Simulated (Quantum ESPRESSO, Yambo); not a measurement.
Planning a run of Yambo 5.3.0 on AlN (honeycomb monolayer). The input:

```
HF_and_locXC
gw0
dyson
ppa
em1d
rim_cut
rim_w
RandQpts= 3000000
RandGvec= 100 RL
CUTGeo= "slab z"
RandGvecW= 9 RL
EXXRLvcs= 72 Ry
VXCRLvcs= 288 Ry
Chimod= "HARTREE"
% BndsRnXp
 1 | 59 |
%
NGsBlkXp= 8 Ry
% LongDrXp
 1 | 1 | 0 |
%
% GbndRnge
 1 | 59 |
%
DysSolver= "n"
ExtendOut
PPAPntXp= 27.21138 eV
% QPkrange
 1 | 12 | 2 | 8 |
%
GfnQPdb= "E < ./gw1/ndb.QP"
XfnQPdb= "E < ./gw1/ndb.QP"
```

```sh
OMP_NUM_THREADS=1 mpirun -n 4 yambo -F gw5.in -J gw5 -C gw5 > gw5.log
```

The stored states that it reads are on a 9×9×1 mesh. The cell holds 2 atoms: 1 Al and 1 N. Its edges and angles: a = 3.127 Å, b = 3.127 Å, c = 14.000 Å, α = 90.0°, β = 90.0°, γ = 120.0°. Vacuum lies along c.

Question: Estimate wall time and host memory on 4 MPI ranks of Arm Neoverse V1, shared host.

It took 8.7 min; on shared hardware allow 4.4 min to 17 min. Peak host memory was 2.2 GiB.

The screening grows as filled bands × empty bands × pairs of k points, times the square of the screening basis for the matrix.

[Paths, hosts, dates, memory and timing lines, banners, echoed tables and standing remarks are left out of the program output.]

[Logs are printed without paths, hosts, clocks, repeated set-up lines and the standing remarks that a program may print on its own settings, such as how far it seeks lower states.]

[Runs of the session that timed out or met a known fault of the program may be left out.]

[Hosts, paths, dates, database ids (printed as entryN), source tags and the programs' standing remarks are cut or masked in the printed files.]

[This study's Quantum ESPRESSO runs used version 7.5.]
